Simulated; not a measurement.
**What CaTiO3 (model cell, started as cubic perovskite with Ti in the octahedra) distorts into**

Which phase does CaTiO3 (model cell, started as cubic perovskite with Ti in the octahedra) fall into along its unstable mode, and how much energy does it gain?

Calculated with an electronic-structure code; DFT PBEsol, scalar-relativistic, plane waves, PAW; PAW set soft_1.

## 1. Starting point

It takes space group Pm-3m (No. 221, cubic). Conventional cell: a = 3.841 Å, b = 3.841 Å, c = 3.841 Å, α = 90.00°, β = 90.00°, γ = 90.00°. Nearest to Ca lie 12 O at 2.72 Å. Nearest to Ti lie 6 O at 1.92 Å. Nearest to O lie 2 Ti at 1.92 Å and 4 Ca at 2.72 Å. Farther neighbours and most contacts between anions are not listed.

## 2. Response at finite wavevector

The cell comes from relaxations at this level that are not shown. Stability and thermal properties need the whole zone. Linear response on a 4×4×4 q mesh gives force constants as far as a supercell of that size would, and the tensors from the zone-centre run are typed in so that the long-range dipole term is interpolated apart.

input.yaml reads:

```yaml
crystal:
  lattice:
    - [3.8414739575, 0.0, 0.0]
    - [0.0, 3.8414739575, 0.0]
    - [0.0, 0.0, 3.8414739575]
  atoms:
    - { symbol: Ca, position: [0.0, 0.0, 0.0] }
    - { symbol: Ti, position: [0.5, 0.5, 0.5] }
    - { symbol: O, position: [0.5, 0.5, 0.0] }
    - { symbol: O, position: [0.5, 0.0, 0.5] }
    - { symbol: O, position: [0.0, 0.5, 0.5] }
kpoints:
  mp_grid: { grid: [8, 8, 8] }
hamiltonian:
  xc: pbesol
  pseudopotentials: { kind: paw, paw: { folder: soft_1 }, xc_functional: pbe }
scf:
  occupations: { method: fixed }
output:
  eigenvalues: true
phonons:
  method: dfpt
  qmesh: [4, 4, 4]
  temperatures: { t_max: 1000, t_step: 50 }
  qpath:
    path:
      - [[0.0, 0.0, 0.0], [0.0, 0.5, 0.0], [0.5, 0.5, 0.0], [0.0, 0.0, 0.0], [0.5, 0.5, 0.5], [0.0, 0.5, 0.0]]
      - [[0.5, 0.5, 0.5], [0.5, 0.5, 0.0]]
    npoints: 10
  non_analytic_term:
    high_frequency_dielectric_tensor: [[6.2775, 0.0, 0.0], [0.0, 6.2775, 0.0], [0.0, 0.0, 6.2775]]
    born_effective_charges:
      - { species: Ca, tensor: [[2.5789, 0.0, 0.0], [0.0, 2.5789, 0.0], [0.0, 0.0, 2.5789]] }
      - { species: Ti, tensor: [[7.2581, 0.0, 0.0], [0.0, 7.2581, 0.0], [0.0, 0.0, 7.2581]] }
      - { species: O, tensor: [[-2.0228, 0.0, 0.0], [0.0, -2.0228, 0.0], [0.0, 0.0, -5.7914]] }
      - { species: O, tensor: [[-2.0228, 0.0, 0.0], [0.0, -5.7914, 0.0], [0.0, 0.0, -2.0228]] }
      - { species: O, tensor: [[-5.7914, 0.0, 0.0], [0.0, -2.0228, 0.0], [0.0, 0.0, -2.0228]] }
    source: "zone-centre run at this cell"
```

Launch:

```sh
$ dft run input.yaml --threads 8 --pin off --max-ram 16384MiB --backend cpu --events-out ev --progress --plain --runs-dir out
```

Numbers of over 12 decimals in the logs are rounded to 6 here.

Log:

```text
Engine: dft, x86_64-unknown-linux-gnu
Pseudopotentials: kind: paw
Pseudopotential: Ca, paw, valence charge 10, recommended cutoff 420 eV (normal), soft_1/Ca.paw
Pseudopotential: Ti, paw, valence charge 12, recommended cutoff 420 eV (normal), soft_1/Ti.paw
Pseudopotential: O, paw, valence charge 6, recommended cutoff 420 eV (normal), soft_1/O.paw
Functional definition: PBEsol
  exchange = pbesol_x
  correlation = pbesol_c
Crystal: 5 atoms, lattice volume = 56.688 Å³
Basis set: ecut = 420 eV, 1141 PW (Γ), exchange–correlation on 54×54×54 points (8 copies of the dense FFT grid, shifted against one another)
Bands: 25, of which v1, the nominal top of the filled ones, is band 20 counted from 1 (19 counted from 0)
Symmetry: 48 space group operations
k-points: 35 of 512
Non-local potential: Ca, projectors of the file, l = 0: 3, l = 1: 2, l = 2: 2
Non-local potential: Ti, projectors of the file, l = 0: 3, l = 1: 2, l = 2: 3, l = 3: 1
Non-local potential: O, projectors of the file, l = 0: 2, l = 1: 2, l = 2: 1
PAW form: soft (Blöchl's): semilocal exchange-correlation on the pseudo side does not see the compensation charge
PAW frozen core: Ca, regenerated for the run's functional, and the local potential with it (the file was generated under x = pbe(κ = 0.804, μ = 0.219515), c = pbe(β = 0.066725))
PAW frozen core: Ti, regenerated for the run's functional, and the local potential with it (the file was generated under x = pbe(κ = 0.804, μ = 0.219515), c = pbe(β = 0.066725))
PAW frozen core: O, regenerated for the run's functional, and the local potential with it (the file was generated under x = pbe(κ = 0.804, μ = 0.219515), c = pbe(β = 0.066725))
PAW one-centre angular grid: Ca, 110 points (default); XC on 64 Gauss nodes
PAW one-centre angular grid: Ti, 590 points (default); XC on 64 Gauss nodes
PAW one-centre angular grid: O, 110 points (default); XC on 64 Gauss nodes
Initial density: superposition of atomic densities (chi_scale 0.1, normalization cell, long waves kept (reshape's long-wave potential 0.00 eV rms))
Initial wavefunctions: pseudopotential atomic-orbital guess
Functional: x = pbesol(κ = 0.804, μ = 0.123457), c = pbesol(β = 0.046)
SCF iter   1: F=—  HF=-5958.733941 eV  |F-HF|=—  |Δ(HF+E_count)|=         —  Δρ=5.74e-2  dr2=1.53e0  ethr=3.10e-3  ⟨swp⟩=4.8  Hψ=3505  notcnv=0  defer=59
preconditioner: auto → Resta (q_TF=auto, 2.574 Å⁻¹)  ε∞=5.0  [insulator: Δε(μ)=1.828 eV  Ē_g=13.510 eV  n_scr=18 (ndim 8)  ℏωp=27.0 eV  f_vac=0.000  ε∞_Penn≈5.0]
SCF iter   2: F=—  HF=-5958.437704 eV  |F-HF|=—  |Δ(HF+E_count)|=   2.96e-1  Δρ=2.77e-2  dr2=3.86e-1  ethr=3.10e-3  ⟨swp⟩=2.4  Hψ=1815  notcnv=0  defer=62
SCF iter   3: F=—  HF=-5958.419901 eV  |F-HF|=—  |Δ(HF+E_count)|=   1.78e-2  Δρ=1.45e-2  dr2=8.88e-2  ethr=9.66e-4  ⟨swp⟩=2.8  Hψ=2009  notcnv=0  defer=74
SCF iter   4: F=—  HF=-5958.412486 eV  |F-HF|=—  |Δ(HF+E_count)|=   7.41e-3  Δρ=6.57e-3  dr2=2.25e-2  ethr=2.22e-4  ⟨swp⟩=2.8  Hψ=1382  notcnv=0  defer=81
SCF iter   5: F=—  HF=-5958.411603 eV  |F-HF|=—  |Δ(HF+E_count)|=   8.83e-4  Δρ=1.96e-3  dr2=1.87e-3  ethr=5.61e-5  ⟨swp⟩=2.5  Hψ=1253  notcnv=0  defer=92
SCF iter   6: F=—  HF=-5958.412073 eV  |F-HF|=—  |Δ(HF+E_count)|=   4.70e-4  Δρ=4.26e-4  dr2=1.00e-4  ethr=4.66e-6  ⟨swp⟩=2.1  Hψ=1270  notcnv=0  defer=95
SCF iter   7: F=—  HF=-5958.412151 eV  |F-HF|=—  |Δ(HF+E_count)|=   7.79e-5  Δρ=7.31e-5  dr2=3.31e-6  ethr=2.51e-7  ⟨swp⟩=2.2  Hψ=1253  notcnv=0  defer=58
SCF iter   8: F=—  HF=-5958.412150 eV  |F-HF|=—  |Δ(HF+E_count)|=   1.59e-6  Δρ=1.11e-5  dr2=6.82e-8  ethr=8.26e-9  ⟨swp⟩=2.3  Hψ=1394  notcnv=0  defer=53
SCF iter   9: F=—  HF=-5958.412150 eV  |F-HF|=—  |Δ(HF+E_count)|=   2.95e-8  Δρ=1.52e-6  dr2=1.03e-9  ethr=1.71e-10  ⟨swp⟩=2.1  Hψ=1320  notcnv=0  defer=53
SCF iter  10: F=—  HF=-5958.412150 eV  |F-HF|=—  |Δ(HF+E_count)|=  1.99e-10  Δρ=2.05e-7  dr2=1.56e-11  ethr=2.57e-12  ⟨swp⟩=2.0  Hψ=1252  notcnv=0  defer=53
SCF iter  11: F=-5958.412150 eV  HF=-5958.412150 eV  |F-HF|=9.09e-13  |Δ(HF+E_count)|=  2.73e-12  Δρ=2.96e-8  dr2=5.50e-13  ethr=1.00e-12  ⟨swp⟩=11.0  Hψ=5211  notcnv=0
SCF 1 converged in 11 iterations: F = -5958.412150 eV  dr2 = 5.50e-13
  greatest PAW one-centre occupation: 0.998 electrons in one spin orbital (limit 2), on the Ti atom at site 1 (counted from 0), in its partial waves of l = 0
NSCF: frozen V_eff on 35 k-points
NSCF: frozen V_eff on 125 k-points
DFPT response loops at q = (0, 0, 0) (fractional): preconditioner auto → none (the input reference at scf.mixing.eps_inf says where Resta's filter doesn't serve); β = 0.50; Broyden in place of MSR1
NSCF: frozen V_eff on 400 k-points
DFPT response loops at q = (0, 0, 0.25) (fractional): preconditioner auto → Resta (q_TF=auto, 2.574 Å⁻¹)  ε∞=5.6 (no band partly filled); β = 1.00, the filter's whole step (`scf.mixing.beta` (0.50) is not read by the response loops at its default; to damp them type it under 1.00, their step now; it binds the ground state too); Broyden in place of MSR1
NSCF: frozen V_eff on 250 k-points
DFPT response loops at q = (0, 0, -0.5) (fractional): mixed as the last ones told, above
NSCF: frozen V_eff on 640 k-points
DFPT response loops at q = (0, 0.25, 0.25) (fractional): mixed as the last ones told, above
NSCF: frozen V_eff on 400 k-points
DFPT response loops at q = (0, 0.25, -0.5) (fractional): mixed as the last ones told, above
NSCF: frozen V_eff on 250 k-points
DFPT response loops at q = (0, -0.5, -0.5) (fractional): mixed as the last ones told, above
NSCF: frozen V_eff on 1024 k-points
DFPT response loops at q = (0.25, 0.25, 0.25) (fractional): mixed as the last ones told, above
NSCF: frozen V_eff on 640 k-points
DFPT response loops at q = (0.25, 0.25, -0.5) (fractional): mixed as the last ones told, above
NSCF: frozen V_eff on 400 k-points
DFPT response loops at q = (0.25, -0.5, -0.5) (fractional): mixed as the last ones told, above
NSCF: frozen V_eff on 250 k-points
DFPT response loops at q = (-0.5, -0.5, -0.5) (fractional): mixed as the last ones told, above
SCF converged after 11 iterations
Free energy (F): -5958.412150 eV
Harris-Foulkes:  -5958.412150 eV  (|F-HF|=9.09e-13)
Internal energy: -5958.412150 eV  (E = F + TS)
E sigma→0 (E₀):  -5958.412150 eV
Fermi energy:    9.386389 eV
--- Per-component energies (eV) ---
  E_band       = -275.863639
  E_kinetic    = 1039.873223
  E_local      = -2489.271646  (includes V_loc(G=0)·N_el)
  E_nonlocal   = 307.181632
  E_hartree    = 908.755889
  E_xc         = -456.940023
  E_vxc        = -579.173273  (∫ρ·V_xc dr)
  E_paw        = -2329.262140  (= ΣΔE_a)
  E_vpaw       = -371.987595  (= ΣTr[D̂ρ^β])
  E_aug_tail   = 0.002268  (compensation charges beyond the density's cutoff)
  E_ewald      = -2939.115396
  E_core_change = 0.364043  (= ΣΔE_core)
  E_smearing   = -0.000000  (= −TS)
  E_closure    = 0.000000  (closes the sum)
  Σ components = -5958.412150   (vs F -5958.412150, Δ=0.00e0)
--- Band table (eV; the first three rows and the last of 35) ---
  k-point 0: bands = [... 16 lower, 8.1539, 8.9513, 8.9513, 8.9513, 11.2801, 11.2801, 11.2801, 13.9229, ... 1 higher]
  k-point 1: bands = [... 16 lower, 8.0114, 8.4216, 8.8591, 8.8591, 11.3086, 11.6650, 11.6650, 14.0163, ... 1 higher]
  k-point 2: bands = [... 16 lower, 7.4610, 7.7002, 8.7453, 8.7453, 11.3800, 12.4422, 12.4422, 14.0695, ... 1 higher]
  k-point 34: bands = [... 16 lower, 4.9663, 9.3864, 9.3864, 9.3864, 14.0947, 14.0947, 14.0947, 15.1710, ... 1 higher]
--- Phonons (Γ-DFPT): 4 representative perturbations + reference (Σ response iterations 12) ---
  ASR residual: 1.943e-4 → 0.000e0 eV/Å²; symmetrization residual: 7.045e-6 eV/Å²
  ASR residual per site (eV/Å²): 3.82e-6 4.64e-5 1.94e-4 1.94e-4 1.94e-4
  Γ frequencies (cm⁻¹): -141.97 -141.97 -141.97 0.00 0.00 0.00 148.06 148.06 148.06 173.81 173.81 173.81 586.30 586.30 586.30
--- Phonons (arbitrary-q DFPT): 10 irreducible q on the 4×4×4 mesh ---
  q = [0.0000, 0.0000, 0.0000] (star 1, of the zone-centre solve; hermiticity 8.98e-7, symmetrization 3.28e-13): -141.97 -141.97 -141.97 -0.00 0.00 0.00 148.06 148.06 148.06 173.81 173.81 173.81 586.30 586.30 586.30
  q = [0.0000, 0.0000, 0.2500] (star 6, 9 solved perturbations in 1560 linear systems a pass and spin channel, the states on 200 of 512 k-point pairs; hermiticity 2.28e-7, symmetrization 2.71e-14): -95.31 -95.31 76.49 76.49 155.24 155.78 155.78 184.58 212.08 222.30 222.30 472.48 576.51 576.51 825.60
  q = [0.0000, 0.0000, -0.5000] (star 3, 9 solved perturbations in 975 linear systems a pass and spin channel, the states on 125 of 512 k-point pairs; hermiticity 1.88e-7, symmetrization 4.87e-14): 42.80 42.80 84.76 84.76 130.29 130.29 199.94 209.55 262.42 284.13 284.13 528.77 564.88 564.88 809.91
  q = [0.0000, 0.2500, 0.2500] (star 12, 9 solved perturbations in 2460 linear systems a pass and spin channel, the states on 320 of 512 k-point pairs; hermiticity 2.65e-7, symmetrization 2.22e-14): -94.76 -44.92 50.53 102.77 131.36 181.70 200.25 204.37 229.48 319.08 363.47 469.44 566.43 590.84 845.96
  q = [0.0000, 0.2500, -0.5000] (star 12, 15 solved perturbations on 200 of 512 k-point pairs; hermiticity 1.98e-7, symmetrization 1.13e-14): -100.51 53.58 61.25 68.49 127.01 192.08 210.00 238.33 282.13 384.66 386.74 515.98 554.35 582.38 841.31
  q = [0.0000, -0.5000, -0.5000] (star 3, 9 solved perturbations in 975 linear systems a pass and spin channel, the states on 125 of 512 k-point pairs; hermiticity 2.09e-7, symmetrization 1.40e-13): -197.19 18.64 18.64 75.84 127.31 234.04 234.04 280.00 280.00 437.67 494.95 494.95 541.60 573.82 853.36
  q = [0.2500, 0.2500, 0.2500] (star 8, 4 solved perturbations in 1376 linear systems a pass and spin channel, the states on 512 of 512 k-point pairs; hermiticity 2.25e-7, symmetrization 1.01e-13): -79.91 -79.91 -68.89 74.73 74.73 88.46 297.31 302.15 302.15 365.43 365.43 465.27 578.80 578.80 865.14
  q = [0.2500, 0.2500, -0.5000] (star 12, 9 solved perturbations in 2460 linear systems a pass and spin channel, the states on 320 of 512 k-point pairs; hermiticity 1.80e-7, symmetrization 8.72e-14): -120.98 -86.01 -59.07 68.00 73.21 96.69 298.48 311.83 374.85 382.28 404.39 501.23 565.38 571.97 865.87
  q = [0.2500, -0.5000, -0.5000] (star 6, 9 solved perturbations in 1560 linear systems a pass and spin channel, the states on 200 of 512 k-point pairs; hermiticity 1.97e-7, symmetrization 1.16e-14): -202.71 -107.94 -107.94 86.42 86.42 87.78 316.39 371.35 371.35 430.78 477.34 477.34 554.70 560.09 876.20
  q = [-0.5000, -0.5000, -0.5000] (star 1, 4 solved perturbations in 350 linear systems a pass and spin channel, the states on 125 of 512 k-point pairs; hermiticity 9.27e-8, symmetrization 7.98e-14): -208.25 -208.25 -208.25 94.87 94.87 94.87 423.85 423.85 423.85 445.77 445.77 445.77 544.91 544.91 888.63
  sum rule: each row above includes the acoustic sum rule's correction from the zone centre's row sums; it moved no ω² by more than (1.82 cm⁻¹)²
  mesh force constants: q→R imaginary residual 1.40e-18; ASR residual 1.943e-4 → 0.000e0 eV/Å²; symmetrization residual 1.776e-14 eV/Å²
  interpolated dispersion: 63 rows × 15 modes
  density of states and harmonic sums: on the 16×16×16 q-mesh, interpolated from the force constants of a 4×4×4 supercell (with the dipole–dipole term of supplied tensors)
  largest difference from the sums on the solved wave vectors: F 6.61e-2 eV, S 9.08e-5 and C_V 2.45e-5 eV/K
  zero-point energy: 0.272969 eV/cell   skipped modes (ω ≤ 0): 315, of them read as no rigid motion or as one in doubt: 312 (1.870e0 modes/cell left out, lowest -208.25 cm⁻¹)   left out of the sums: 1.25e-1 of the cell's modes: C_V's classical limit lies that fraction below 3 k_B per atom; for a crystal, a wire or a layer, F and S can be off by more, and a phonons.interpolated_qmesh denser along its periods is the remedy for the sampling
```

Elapsed: 6.2 min, on 8 threads of Intel Xeon at 2.70GHz, shared host; peak memory 2.1 GiB.

This step gave:

```yaml
gap_on_the_k_mesh: 1.894 eV
volume_per_atom: 11.34 Å³
sum_rule_residual_before_enforcement: 1.94e-4 eV/Å²
lowest_frequency_on_the_path: -208.2 cm⁻¹
point_group: m-3m
highest_frequency_on_the_path_or_at_a_solved_wavevector: 888.6 cm⁻¹
highest_optical_mode_at_the_zone_centre_no_lo_to_term: 586.3 cm⁻¹
lowest_optical_zone_centre_mode: -142.0 cm⁻¹
lowest_mode_on_the_q_mesh_acoustic_modes_at_gamma_apart: -208.2 cm⁻¹
```

Frequencies (cm⁻¹) solved at each irreducible wavevector; negative means imaginary. Frequencies by wavevector, by row:

```
q in reciprocal lattice units  star  mode 1  mode 2  mode 3  mode 4  mode 13  mode 14  mode 15
                        0 0 0     1    -142    -142    -142       0    586.3    586.3    586.3
                     0 0 0.25     6   -95.3   -95.3    76.5    76.5    576.5    576.5    825.6
                     0 0 -0.5     3    42.8    42.8    84.8    84.8    564.9    564.9    809.9
                  0 0.25 0.25    12   -94.8   -44.9    50.5   102.8    566.4    590.8      846
                  0 0.25 -0.5    12  -100.5    53.6    61.2    68.5    554.4    582.4    841.3
                  0 -0.5 -0.5     3  -197.2    18.6    18.6    75.8    541.6    573.8    853.4
               0.25 0.25 0.25     8   -79.9   -79.9   -68.9    74.7    578.8    578.8    865.1
               0.25 0.25 -0.5    12    -121     -86   -59.1      68    565.4      572    865.9
               0.25 -0.5 -0.5     6  -202.7  -107.9  -107.9    86.4    554.7    560.1    876.2
               -0.5 -0.5 -0.5     1  -208.2  -208.2  -208.2    94.9    544.9    544.9    888.6
```

Interpolated from a 4×4×4 q mesh, with the LO-TO term (at Γ the limit along the path; where Γ stands inside the path, tables give the limit on arrival). Phonon branches along the path, in cm⁻¹:

```
    point  branch 1  branch 2  branch 3  branch 4  branch 12  branch 13  branch 14  branch 15
        Γ      -142      -142         0         0        429        586        586        830
  halfway       -95       -95        76        76        472        576        576        826
        X        43        43        85        85        529        565        565        810
  halfway      -100        54        61        68        516        554        582        841
        M      -197        19        19        76        495        542        574        853
  halfway       -95       -45        50       103        469        566        591        846
        Γ      -142      -142         0         0        429        586        586        830
  halfway       -80       -80       -69        75        465        579        579        865
        R      -208      -208      -208        95        446        545        545        889
  halfway      -121       -86       -59        68        501        565        572        866
        X        43        43        85        85        529        565        565        810
jump to R      -208      -208      -208        95        446        545        545        889
  halfway      -203      -108      -108        86        477        555        560        876
        M      -197        19        19        76        495        542        574        853
```

Symmetry leaves 10 wavevectors to solve. The lowest mode among them, the acoustic zeros apart, lies at q = (-0.5, -0.5, -0.5) and is imaginary, 208.2i cm⁻¹, so the energy falls along it.

## 3. The mode frozen in, largest atomic shift 0 Å

The mode followed lies at q = (-0.5, -0.5, -0.5) with frequency 208.2i cm⁻¹ and is 3-fold degenerate, the softest among the wavevectors solved. At small amplitude the distorted cell has space group no. 140 by a symmetry search on the positions. The undistorted cell that holds it gives the zero of energy on the same k mesh.

System of this step: CaTiO3 (model cell, started as cubic perovskite with Ti in the octahedra). The structure is cubic, space group Pm-3m (No. 221). The conventional cell has a = 3.841 Å, b = 3.841 Å, c = 3.841 Å, α = 90.00°, β = 90.00°, γ = 90.00°. Ca has 12 O at 2.72 Å nearest. Nearest to Ti lie 6 O at 1.92 Å. O has 2 Ti at 1.92 Å and 4 Ca at 2.72 Å nearest. Farther neighbours and most contacts between anions are not listed.

input.yaml reads:

```yaml
crystal:
  lattice:
    - [3.8414739575, 3.8414739575, 0.0]
    - [3.8414739575, 0.0, 3.8414739575]
    - [3.8414739575, 0.0, -3.8414739575]
  atoms:
    - { symbol: Ca, position: [0.0, 0.5, 0.5] }
    - { symbol: Ca, position: [0.0, 0.0, 0.0] }
    - { symbol: Ti, position: [0.5, 0.25, 0.75] }
    - { symbol: Ti, position: [0.5, 0.75, 0.25] }
    - { symbol: O, position: [0.5, 0.5, 0.5] }
    - { symbol: O, position: [0.5, 0.0, 0.0] }
    - { symbol: O, position: [0.0, 0.5, 0.0] }
    - { symbol: O, position: [0.0, 0.0, 0.5] }
    - { symbol: O, position: [0.5, 0.0, 0.5] }
    - { symbol: O, position: [0.5, 0.5, 0.0] }
kpoints:
  mp_grid: { grid: [8, 8, 8] }
hamiltonian:
  xc: pbesol
  pseudopotentials: { kind: paw, paw: { folder: soft_1 }, xc_functional: pbe }
scf:
  occupations: { method: gaussian, width: 0.02 }
output:
  forces: true
  stress: true
  eigenvalues: true
```

Log:

```text
[...]
Crystal: 10 atoms, lattice volume = 113.377 Å³
Basis set: ecut = 420 eV, 2229 PW (Γ), exchange–correlation on 80×80×80 points (8 copies of the dense FFT grid, shifted against one another)
Bands: 50, of which v1, the nominal top of the filled ones, is band 40 counted from 1 (39 counted from 0)
Symmetry: 96 space group operations
[...]
k-points: 29 of 512
[...]
k-point 0: bands = [... 36 lower, 8.9512, 9.3863, 9.3863, 9.3863, 11.2801, 11.2801, 11.2801, 13.9229, ... 5 higher]
  k-point 1: bands = [... 36 lower, 8.7957, 9.2609, 9.2609, 9.3335, 11.4518, 11.4987, 11.4987, 13.9769, ... 5 higher]
  k-point 2: bands = [... 36 lower, 8.4949, 8.9524, 8.9524, 9.1861, 11.8513, 11.9572, 11.9572, 13.6968, ... 5 higher]
  k-point 28: bands = [... 36 lower, 8.0497, 8.0497, 8.6718, 8.6718, 12.5265, 12.5265, 13.4046, 13.4046, ... 5 higher]
[key lines of the parts left out:]
SCF converged after 8 iterations
Free energy (F): -11916.824371 eV
Fermi energy:    10.333217 eV
P = ⅓ Tr σ = -0.0050 GPa (-0.050 kbar)
```

Elapsed: 2.6 s, on 8 threads; peak memory 0.67 GiB; 16 s of CPU time.

This step gave:

| Item | Value |
| --- | --- |
| pressure | -0.004983 GPa |
| energy from the undistorted cell | 0 meV/atom |

At this level the gap is 1.89 eV on the k-mesh of the self-consistent run, which can miss the band edges.

(Continued in part 2 of 3.)

[Logs are printed without paths, hosts, clocks, repeated set-up lines and the standing remarks that a program may print on its own settings, such as how far it seeks lower states.]

[Hosts, paths, dates, database ids (printed as entryN), source tags and the programs' standing remarks are cut or masked in the printed files.]
